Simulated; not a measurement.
## Simulated STM of Cr monolayer on W(100), started ferromagnetic

Aim: Tersoff-Hamann images and vacuum spectra of Cr monolayer on W(100), started ferromagnetic.

Method: plane-wave DFT, PBE, built-in PAW, in the first sound run; inputs show where later runs differ.

This is a report of a sequence of runs, with most program output left out.

### 1. Set-up

The cell holds 12 atoms: 10 W and 2 Cr. Cell: a = 4.469 Å, b = 4.469 Å, c = 24.765 Å, α = 90.0°, β = 90.0°, γ = 90.0°. Vacuum lies along c.

### 2. Relaxing the slab

The structure is relaxed first, because levels and dipoles at a surface follow the positions of the outer atoms.

The input, input.yaml:

```yaml
crystal:
  lattice:
    - [4.4689148571, 0.0, 0.0]
    - [0.0, 4.4689148571, 0.0]
    - [0.0, 0.0, 24.7654074074]
  atoms:
    - { symbol: W, position: [0.0, 0.5, 0.3432206812] }
    - { symbol: W, position: [0.5, 0.0, 0.3432206812] }
    - { symbol: W, position: [0.0, 0.0, 0.407019349] }
    - { symbol: W, position: [0.5, 0.5, 0.407019349] }
    - { symbol: W, position: [0.0, 0.5, 0.4708180168] }
    - { symbol: W, position: [0.5, 0.0, 0.4708180168] }
    - { symbol: W, position: [0.0, 0.0, 0.5346166846] }
    - { symbol: W, position: [0.5, 0.5, 0.5346166846] }
    - { symbol: W, position: [0.0, 0.5, 0.5984153524] }
    - { symbol: W, position: [0.5, 0.0, 0.5984153524] }
    - { symbol: Cr, position: [0.0, 0.0, 0.6567793188], spin: 3.0 }
    - { symbol: Cr, position: [0.5, 0.5, 0.6567793188], spin: 3.0 }
magnetization:
  spin_polarized: true
kpoints:
  mp_grid: { grid: [6, 6, 1] }
hamiltonian:
  xc: pbe
scf:
  occupations: { method: fermi_dirac, width: 0.1 }
  convergence: { dr2_threshold: 1.0e-08 }
efield:
  axis: 3
  dipole_correction: true
  ramp_position: 0.97
  ramp_width: 0.06
relax:
  f_tol: 0.015
  max_steps: 90
  constraints: [{ sites: [0, 1, 2, 3] }]
output:
  write_potential: true
  write_density: true
  volumetric_format: npy
```

Launch:

```
$ dft run input.yaml --threads 4 --pin off --max-ram 6144MiB --backend cpu --events-out ev --progress --plain --runs-dir out
```

Run time: 2.7 min. Hardware: 4 threads of AMD EPYC 7B13 (Zen 3), shared host; peak memory 1.8 GiB.

Step by step:

| step | energy less that of the first step (eV) | largest force component (eV/Å) |
| --- | --- | --- |
| 1 | 0.0000 | 0.6080 |
| 2 | 0.0472 | 0.5863 |
| 3 | -0.0529 | 0.2491 |
| 4 | -0.0565 | 0.0600 |
| 5 | -0.0569 | 0.0171 |
| 6 | -0.0570 | 0.0003 |

Relaxation step 2 was tried and not accepted.

The run keeps the 16 symmetry operations that it works with, so distortions that break them were not tested.

The atoms that moved most (Å):

| atom | dx | dy | dz | length |
| --- | --- | --- | --- | --- |
| W10 | 0.000 | 0.000 | 0.070 | 0.070 |
| W9 | 0.000 | 0.000 | 0.070 | 0.070 |
| W7 | 0.000 | 0.000 | 0.033 | 0.033 |
| W8 | 0.000 | 0.000 | 0.033 | 0.033 |
| Cr12 | 0.000 | 0.000 | -0.026 | 0.026 |
| Cr11 | 0.000 | 0.000 | -0.026 | 0.026 |
| W5 | 0.000 | 0.000 | 0.021 | 0.021 |
| W6 | 0.000 | 0.000 | 0.021 | 0.021 |

This step gave:

- energy at zero smearing: -110594.2892 eV
- total moment: 4.244 μB
- work function, upper face: 3.940 eV
- work function, lower face: 4.212 eV
- dipole along the normal: 0.03001 e·Å
- step between the vacuum levels: -0.2719 eV

Site moment by atom:

| atom | site moment (μB) |
| --- | --- |
| W1 | -0.06 |
| W2 | -0.06 |
| W3 | 0.02 |
| W4 | 0.02 |
| W5 | -0.03 |
| W6 | -0.03 |
| W7 | 0.08 |
| W8 | 0.08 |
| W9 | -0.37 |
| W10 | -0.37 |
| Cr11 | 2.37 |
| Cr12 | 2.37 |

The relaxation took 6 steps and lowered the energy by 0.057 eV; the largest force on the free atoms ends at 2.6e-4 eV/Å.

The work function of the upper face is 3.94 eV.

### 3. Band densities for the images

This step: plane-wave DFT, PBE, built-in PAW; Tersoff-Hamann images.

In the Tersoff-Hamann model the current follows the density of the states between the Fermi level and the bias, at the tip's place. That density is a faint tail, so the mesh is dense, empty bands are added and converged tightly, and narrow windows give the spectrum.

The input, input.yaml:

```yaml
crystal:
  lattice:
    - [4.4689148571, 0.0, 0.0]
    - [0.0, 4.4689148571, 0.0]
    - [0.0, 0.0, 24.7654074074]
  atoms:
    - { symbol: W, position: [0.0, 0.5, 0.3432206812] }
    - { symbol: W, position: [0.5, 0.0, 0.3432206812] }
    - { symbol: W, position: [0.0, 0.0, 0.407019349] }
    - { symbol: W, position: [0.5, 0.5, 0.407019349] }
    - { symbol: W, position: [0.0, 0.5, 0.4716774035] }
    - { symbol: W, position: [0.5, 0.0, 0.4716774035] }
    - { symbol: W, position: [0.0, 0.0, 0.5359407209] }
    - { symbol: W, position: [0.5, 0.5, 0.5359407209] }
    - { symbol: W, position: [0.0, 0.5, 0.6012544216] }
    - { symbol: W, position: [0.5, 0.0, 0.6012544216] }
    - { symbol: Cr, position: [0.0, 0.0, 0.6557123783], spin: 3.0 }
    - { symbol: Cr, position: [0.5, 0.5, 0.6557123783], spin: 3.0 }
magnetization:
  spin_polarized: true
kpoints:
  mp_grid: { grid: [14, 14, 1] }
hamiltonian:
  xc: pbe
scf:
  occupations: { method: fermi_dirac, width: 0.05 }
  convergence: { dr2_threshold: 1.0e-09 }
  n_extra_bands: 25
efield:
  axis: 3
  dipole_correction: true
  ramp_position: 0.97
  ramp_width: 0.06
output:
  band_densities:
    - { e_range: [-0.3, 0] }
    - { e_range: [-1.0, 0] }
    - { e_range: [-2.0, 0] }
    - { e_range: [0, 0.3] }
    - { e_range: [0, 1.0] }
    - { e_range: [0, 2.0] }
    - { e_range: [-2.0, -1.8] }
    - { e_range: [-1.8, -1.6] }
    - { e_range: [-1.6, -1.4] }
    - { e_range: [-1.4, -1.2] }
    - { e_range: [-1.2, -1.0] }
    - { e_range: [-1.0, -0.8] }
    - { e_range: [-0.8, -0.6] }
    - { e_range: [-0.6, -0.4] }
    - { e_range: [-0.4, -0.2] }
    - { e_range: [-0.2, 0.0] }
    - { e_range: [0.0, 0.2] }
    - { e_range: [0.2, 0.4] }
    - { e_range: [0.4, 0.6] }
    - { e_range: [0.6, 0.8] }
    - { e_range: [0.8, 1.0] }
    - { e_range: [1.0, 1.2] }
    - { e_range: [1.2, 1.4] }
    - { e_range: [1.4, 1.6] }
    - { e_range: [1.6, 1.8] }
    - { e_range: [1.8, 2.0] }
  band_residual_tolerance: 0.0001
  dos: { projected: true, e_range: [-5, 4] }
  write_potential: true
  write_density: true
  volumetric_format: npy
```

The job ended after 4.1 min (4 threads; peak memory 4.2 GiB; 16 min of CPU time).

This step gave:

```yaml
energy_at_zero_smearing: -110594.3045 eV
total_moment: 4.160 μB
work_function_upper_face: 3.930 eV
work_function_lower_face: 4.209 eV
dipole_along_the_normal: 0.03080 e·Å
decay_constant_at_minus_0p3_v: 1.032 Å⁻¹
decay_constant_at_minus_1_v: 1.050 Å⁻¹
decay_constant_at_minus_2_v: 1.076 Å⁻¹
decay_constant_at_plus_0p3_v: 1.124 Å⁻¹
decay_constant_at_plus_1_v: 0.9725 Å⁻¹
decay_constant_at_plus_2_v: 0.9074 Å⁻¹
step_between_the_vacuum_levels: -0.2791 eV
```

Tip height over the top atom over a1 and a2. Constant current at the density 3.288e-04 e/Å^3, sample bias +0.3 V.

Values in Å, 12 rows by 16 columns, each cell a mean:
```
3.12 3.10 3.07 3.03 2.98 2.94 2.90 2.87 2.87 2.88 2.91 2.96 3.01 3.05 3.09 3.11
3.08 3.07 3.05 3.01 2.98 2.95 2.92 2.91 2.91 2.92 2.93 2.96 3.00 3.03 3.06 3.08
3.02 3.01 3.00 2.99 2.98 2.97 2.97 2.98 2.98 2.98 2.97 2.98 2.98 2.99 3.01 3.01
2.95 2.95 2.96 2.97 2.99 3.01 3.03 3.04 3.04 3.04 3.02 3.00 2.98 2.96 2.95 2.95
2.89 2.90 2.92 2.96 3.00 3.04 3.07 3.10 3.10 3.09 3.06 3.02 2.98 2.94 2.91 2.89
2.86 2.87 2.91 2.96 3.01 3.06 3.10 3.12 3.12 3.11 3.08 3.04 2.98 2.93 2.89 2.86
2.87 2.88 2.91 2.96 3.01 3.05 3.09 3.11 3.12 3.10 3.07 3.03 2.98 2.94 2.90 2.87
2.91 2.92 2.93 2.96 3.00 3.03 3.06 3.08 3.08 3.07 3.05 3.01 2.98 2.95 2.92 2.91
2.98 2.98 2.97 2.98 2.98 2.99 3.01 3.01 3.02 3.01 3.00 2.99 2.98 2.97 2.97 2.98
3.04 3.04 3.02 3.00 2.98 2.96 2.95 2.95 2.95 2.95 2.96 2.97 2.99 3.01 3.03 3.04
3.10 3.09 3.06 3.02 2.98 2.94 2.91 2.89 2.89 2.90 2.92 2.96 3.00 3.04 3.07 3.10
3.12 3.11 3.08 3.04 2.98 2.93 2.89 2.86 2.86 2.87 2.91 2.96 3.01 3.06 3.10 3.12
```
Columns: a1 from 0 to 0.967; rows upwards: a2 from 0 to 0.967.

Tip height over the top atom over a1 and a2. Constant current at the density 9.410e-04 e/Å^3, sample bias +1 V.

Ten even steps from '_' (2.89 Å) to '@' (3.09 Å), each cell a mean:
```
@@@@@@@@%%##**++==--::::..__________..::::--==++**##%%@@@@@@
@@@@@@%%%%##**++====--::....______....::--====++**##%%%%@@@@
%%%%%%%%####**++====--::::::......::::::--====++**####%%%%%%
########****++++++====------------------====++++++****######
********++++++++++==========================++++++++++******
============++++++++++++++++++**++++++++++++++++++==========
--------======++++++******##########******++++++======------
::::::::----====++****####%%%%%%%%%%####****++====----::::::
........::--====++**##%%%%%%@@@@@@%%%%%%##**++====--::......
______..::::--==++**##%%@@@@@@@@@@@@@@%%##**++==--::::..____
______....::--==****##%%@@@@@@@@@@@@@@%%##****==--::....____
______..::::--==++**##%%@@@@@@@@@@@@@@%%##**++==--::::..____
____....::--====++**##%%%%@@@@@@@@@@%%%%##**++====--::....__
....::::::--====++**####%%%%%%%%%%%%%%####**++====--::::::..
----------====++++++****##############****++++++====--------
==============++++++++++**************++++++++++============
**++++++++++++++++++======================++++++++++++++++++
######******++++++======--------------======++++++******####
%%%%%%####****++====----::::::::::::::----====++****####%%%%
@@@@%%%%%%##**++====--::..............::--====++**##%%%%%%@@
@@@@@@@@%%##**++==--::::..__________..::::--==++**##%%@@@@@@
@@@@@@@@%%##****==--::....__________....::--==****##%%@@@@@@
```
Columns: a1 from 0 to 0.967; rows upwards: a2 from 0 to 0.967.

Tip height over the top atom over a1 and a2. Constant current at the density 2.314e-03 e/Å^3, sample bias +2 V.

Ten even steps from '0' (2.86 Å) to '9' (3.10 Å), each cell a mean:
```
999988765432100000123456788999
999887765432211011223456778899
888877665443222222234456677888
777776665544433333444556667777
666666655555554445555555666666
555555555566666666666555555555
334444556667777777776665544443
222334456677888888877665443322
111223456778899999887765432211
000123456788999999988765432100
000123456788999999988765432100
000123456788999999988765432100
011223456778899999887765432211
222234456677888888877665443222
333444556667777777776665544433
445555555666666666666655555554
666666555555555555555555566666
777776665544443334444556667777
888877665443322222334456677888
999887765432211111223456778899
999988765432100000123456788999
999988765432100000123456788999
```
Columns: a1 from 0 to 0.967; rows upwards: a2 from 0 to 0.967.

Tip height over the top atom over a1 and a2. Constant current at the density 3.630e-05 e/Å^3, sample bias -1 V, tip polarisation 0.4 along the up spin.

Values in Å, 12 rows by 16 columns, each cell a mean:
```
4.511 4.510 4.507 4.503 4.499 4.495 4.491 4.489 4.489 4.490 4.493 4.497 4.501 4.505 4.509 4.511
4.508 4.507 4.505 4.502 4.499 4.496 4.494 4.492 4.492 4.493 4.495 4.498 4.501 4.504 4.506 4.508
4.502 4.502 4.501 4.500 4.500 4.499 4.499 4.498 4.498 4.498 4.499 4.499 4.500 4.501 4.501 4.502
4.496 4.496 4.497 4.498 4.500 4.502 4.503 4.504 4.504 4.504 4.503 4.501 4.499 4.498 4.497 4.496
4.490 4.491 4.494 4.497 4.501 4.505 4.507 4.509 4.510 4.509 4.506 4.503 4.499 4.495 4.493 4.491
4.488 4.489 4.492 4.496 4.501 4.506 4.509 4.512 4.512 4.511 4.508 4.504 4.499 4.494 4.491 4.488
4.489 4.490 4.493 4.497 4.501 4.505 4.509 4.511 4.511 4.510 4.507 4.503 4.499 4.495 4.491 4.489
4.492 4.493 4.495 4.498 4.501 4.504 4.506 4.508 4.508 4.507 4.505 4.502 4.499 4.496 4.494 4.492
4.498 4.498 4.499 4.499 4.500 4.501 4.501 4.502 4.502 4.502 4.501 4.500 4.500 4.499 4.499 4.498
4.504 4.504 4.503 4.501 4.499 4.498 4.497 4.496 4.496 4.496 4.497 4.498 4.500 4.502 4.503 4.504
4.510 4.509 4.506 4.503 4.499 4.495 4.493 4.491 4.490 4.491 4.494 4.497 4.501 4.505 4.507 4.509
4.512 4.511 4.508 4.504 4.499 4.494 4.491 4.488 4.488 4.489 4.492 4.496 4.501 4.506 4.509 4.512
```
Columns: a1 from 0 to 0.967; rows upwards: a2 from 0 to 0.967.

Density over a1 and a2. Constant height 4.5 Å over the top atom, sample bias +0.3 V, tip polarisation 0.4 along the up spin.

Ten even steps from '0' (1.35 × 1e-5 e/Å³) to '9' (1.77 × 1e-5 e/Å³), each cell a mean:
```
999887654321000000012345678899
998876654321100000112345667889
887776544322111111122344567778
666665544333222222233344556666
555555444443333333334444455555
444444444444555555544444444444
222333344555666666655544333322
111223344566777777766544332211
001112345567888988876554321110
000112345678899999887654321100
000012345678899999887654321000
000012345678899999887654321000
000112345667889998876654321100
111122344567778887776544322111
222233344556666666665544333222
333334444455555555555444443333
555544444444444444444444444555
666655544333322222333344555666
777766544332211111223344566777
988876554321110001112345567888
999887654321100000112345678899
999887654321000000012345678899
```
Columns: a1 from 0 to 0.967; rows upwards: a2 from 0 to 0.967.

Table of local density of states 4 A over the top atom by energy, zero at the Fermi level; values in e/(Å³ eV):

| energy (eV) | mean over the cell | over the first top atom | over the second top atom | over Cr (atom 11) | over W (atom 9) |
| --- | --- | --- | --- | --- | --- |
| -1.90 | 3.6e-6 | 3.5e-6 | 3.5e-6 | 3.5e-6 | 3.7e-6 |
| -1.70 | 1.5e-5 | 1.5e-5 | 1.5e-5 | 1.5e-5 | 1.5e-5 |
| -1.50 | 1.5e-5 | 1.4e-5 | 1.4e-5 | 1.4e-5 | 1.7e-5 |
| -1.30 | 1.8e-5 | 1.8e-5 | 1.8e-5 | 1.8e-5 | 1.8e-5 |
| -1.10 | 3.2e-5 | 3.0e-5 | 3.0e-5 | 3.0e-5 | 3.3e-5 |
| -0.90 | 1.6e-5 | 1.2e-5 | 1.2e-5 | 1.2e-5 | 1.9e-5 |
| -0.70 | 6.6e-5 | 6.3e-5 | 6.3e-5 | 6.3e-5 | 6.8e-5 |
| -0.50 | 1.1e-4 | 1.1e-4 | 1.1e-4 | 1.1e-4 | 1.1e-4 |
| -0.30 | 9.7e-5 | 1.0e-4 | 1.0e-4 | 1.0e-4 | 9.2e-5 |
| -0.10 | 1.1e-4 | 1.1e-4 | 1.1e-4 | 1.1e-4 | 1.0e-4 |
| 0.10 | 1.5e-4 | 1.7e-4 | 1.7e-4 | 1.7e-4 | 1.3e-4 |
| 0.30 | 5.5e-5 | 6.8e-5 | 6.8e-5 | 6.8e-5 | 4.4e-5 |
| 0.50 | 7.0e-5 | 7.8e-5 | 7.8e-5 | 7.8e-5 | 6.4e-5 |
| 0.70 | 1.8e-4 | 1.8e-4 | 1.8e-4 | 1.8e-4 | 1.7e-4 |
| 0.90 | 2.4e-4 | 2.4e-4 | 2.4e-4 | 2.4e-4 | 2.3e-4 |
| 1.10 | 2.1e-4 | 2.2e-4 | 2.2e-4 | 2.2e-4 | 2.0e-4 |
| 1.30 | 2.0e-4 | 2.2e-4 | 2.2e-4 | 2.2e-4 | 1.9e-4 |
| 1.50 | 1.2e-4 | 1.3e-4 | 1.3e-4 | 1.3e-4 | 1.1e-4 |
| 1.70 | 3.7e-4 | 3.9e-4 | 3.9e-4 | 3.9e-4 | 3.4e-4 |
| 1.90 | 3.3e-4 | 3.8e-4 | 3.8e-4 | 3.8e-4 | 2.9e-4 |

Spin polarisation of the vacuum states at 4 A against energy, zero at the Fermi level:

| energy (eV) | mean over the cell | over the first top atom | over the second top atom | over Cr (atom 11) | over W (atom 9) |
| --- | --- | --- | --- | --- | --- |
| -1.90 | 0.608 | 0.669 | 0.669 | 0.669 | 0.556 |
| -1.70 | 0.806 | 0.837 | 0.837 | 0.837 | 0.777 |
| -1.50 | 0.734 | 0.722 | 0.722 | 0.722 | 0.739 |
| -1.30 | 0.515 | 0.529 | 0.529 | 0.529 | 0.500 |
| -1.10 | 0.377 | 0.396 | 0.396 | 0.396 | 0.338 |
| -0.90 | 0.119 | 0.122 | 0.122 | 0.122 | 0.0528 |
| -0.70 | 0.621 | 0.680 | 0.680 | 0.680 | 0.557 |
| -0.50 | 0.840 | 0.880 | 0.880 | 0.880 | 0.798 |
| -0.30 | 0.841 | 0.898 | 0.898 | 0.898 | 0.780 |
| -0.10 | 0.842 | 0.924 | 0.924 | 0.924 | 0.752 |
| 0.10 | 0.845 | 0.944 | 0.944 | 0.944 | 0.721 |
| 0.30 | 0.644 | 0.739 | 0.739 | 0.739 | 0.512 |
| 0.50 | -0.195 | -0.0740 | -0.0740 | -0.0740 | -0.337 |
| 0.70 | -0.857 | -0.839 | -0.839 | -0.839 | -0.880 |
| 0.90 | -0.763 | -0.724 | -0.724 | -0.724 | -0.802 |
| 1.10 | -0.781 | -0.728 | -0.728 | -0.728 | -0.834 |
| 1.30 | -0.710 | -0.647 | -0.647 | -0.647 | -0.795 |
| 1.50 | -0.564 | -0.517 | -0.517 | -0.517 | -0.616 |
| 1.70 | -0.870 | -0.859 | -0.859 | -0.859 | -0.881 |
| 1.90 | -0.919 | -0.913 | -0.913 | -0.913 | -0.926 |

States from -0.3 to 0 eV. Planar mean of the window's density against height over the top atom:

| height over the top atom (Å) | planar mean of the window's density (e/Å³) |
| --- | --- |
| 1.50 | 0.00440 |
| 1.75 | 0.00296 |
| 2.00 | 0.00191 |
| 2.25 | 0.00121 |
| 2.50 | 7.6e-4 |
| 2.75 | 4.7e-4 |
| 3.00 | 2.9e-4 |
| 3.25 | 1.7e-4 |
| 3.50 | 1.1e-4 |
| 3.75 | 6.4e-5 |
| 4.00 | 3.8e-5 |
| 4.25 | 2.3e-5 |
| 4.50 | 1.3e-5 |
| 4.75 | 7.9e-6 |
| 5.00 | 4.6e-6 |
| 5.25 | 2.7e-6 |
| 5.50 | 1.6e-6 |
| 5.75 | 9.0e-7 |
| 6.00 | 5.2e-7 |
| 6.25 | 3.0e-7 |
| 6.50 | 1.7e-7 |
| 6.75 | 9.8e-8 |
| 7.00 | 5.6e-8 |

Projected DOS per atom over height of the atomic layer and energy from the Fermi level. Layers: W2 W2 W2 W2 W2 Cr2 from below.

Ten even steps from '_' (0.14 states/eV) to '@' (2.70 states/eV), each cell a mean:
```
::++++++++--
..--========
..::------++
**--======**
**--==----++
++::::::==##
--........**
==....__..--
##......::==
@@::......==
==..__::..##
::..::::::@@
==::------++
========++**
======::====
==++==--++--
--**++****--
__::::::==::
..--....::..
++++====--__
__..::::..__
__::----::__
```
Columns: height of the atomic layer (Å) from 8.5 to 16.2 (not evenly spaced); rows upwards: energy from the Fermi level (eV) from -4.97 to 3.15.

Spin density in the ca plane at fractional y = 0.000, with atoms of W and Cr within 0.2 Å of it.

Values in e/Å³, 7 rows by 16 columns, each cell a mean:
```
 0.0  0.0  0.0  0.0  0.0  0.0  0.0  0.0  0.8  0.7  0.0  0.0  0.0  0.0  0.0  0.0
 0.0  0.0  0.0  0.0  0.0  0.0  0.0  0.0  0.1  0.1  0.0  0.0  0.0  0.0  0.0  0.0
 0.0  0.0  0.0  0.0  0.0  0.0  0.0 -0.1  0.0  0.0  0.0  0.0  0.0  0.0  0.0  0.0
 0.0  0.0  0.0  0.0  0.0  0.0  0.0 -0.1 -0.1  0.0  0.0  0.0  0.0  0.0  0.0  0.0
 0.0  0.0  0.0  0.0  0.0  0.0  0.0 -0.1  0.0  0.0  0.0  0.0  0.0  0.0  0.0  0.0
 0.0  0.0  0.0  0.0  0.0  0.0  0.0  0.0  0.2  0.2  0.0  0.0  0.0  0.0  0.0  0.0
 0.0  0.0  0.0  0.0  0.0  0.0  0.0  0.0  1.3  1.0  0.0  0.0  0.0  0.0  0.0  0.0
```
Columns run along c (16.0 Å, from fractional 0.31 to 0.95 of the cell), rows up along a (4.5 Å). Atoms in or near the plane, at fractional coordinates: W at (0.34, 0.50), W at (0.41, 0.00), W at (0.47, 0.50), W at (0.54, 0.00), W at (0.60, 0.50), Cr at (0.66, 0.00).

Band density in the ca plane at fractional y = 0.000, with atoms of W and Cr within 0.2 Å of it.

Values in Å⁻³, 7 rows by 16 columns, each cell a mean:
```
0.01 0.01 0.02 0.02 0.01 0.02 0.02 0.00 0.11 0.09 0.01 0.00 0.00 0.00 0.00 0.00
0.03 0.04 0.02 0.01 0.01 0.01 0.01 0.01 0.02 0.01 0.00 0.00 0.00 0.00 0.00 0.00
0.07 0.11 0.02 0.01 0.03 0.01 0.01 0.02 0.01 0.01 0.00 0.00 0.00 0.00 0.00 0.00
0.06 0.09 0.02 0.02 0.02 0.01 0.01 0.02 0.01 0.01 0.00 0.00 0.00 0.00 0.00 0.00
0.06 0.09 0.02 0.01 0.03 0.01 0.01 0.02 0.01 0.01 0.00 0.00 0.00 0.00 0.00 0.00
0.02 0.03 0.02 0.01 0.01 0.02 0.02 0.01 0.02 0.02 0.01 0.00 0.00 0.00 0.00 0.00
0.00 0.01 0.02 0.02 0.00 0.02 0.02 0.00 0.18 0.14 0.01 0.00 0.00 0.00 0.00 0.00
```
Columns run along c (16.0 Å, from fractional 0.31 to 0.95 of the cell), rows up along a (4.5 Å). Atoms in or near the plane, at fractional coordinates: W at (0.34, 0.50), W at (0.41, 0.00), W at (0.47, 0.50), W at (0.54, 0.00), W at (0.60, 0.50), Cr at (0.66, 0.00).

(Continued in part 2 of 2.)

[Logs are printed without paths, hosts, clocks, repeated set-up lines and the standing remarks that a program may print on its own settings, such as how far it seeks lower states.]

[Hosts, paths, dates, database ids (printed as entryN), source tags and the programs' standing remarks are cut or masked in the printed files.]
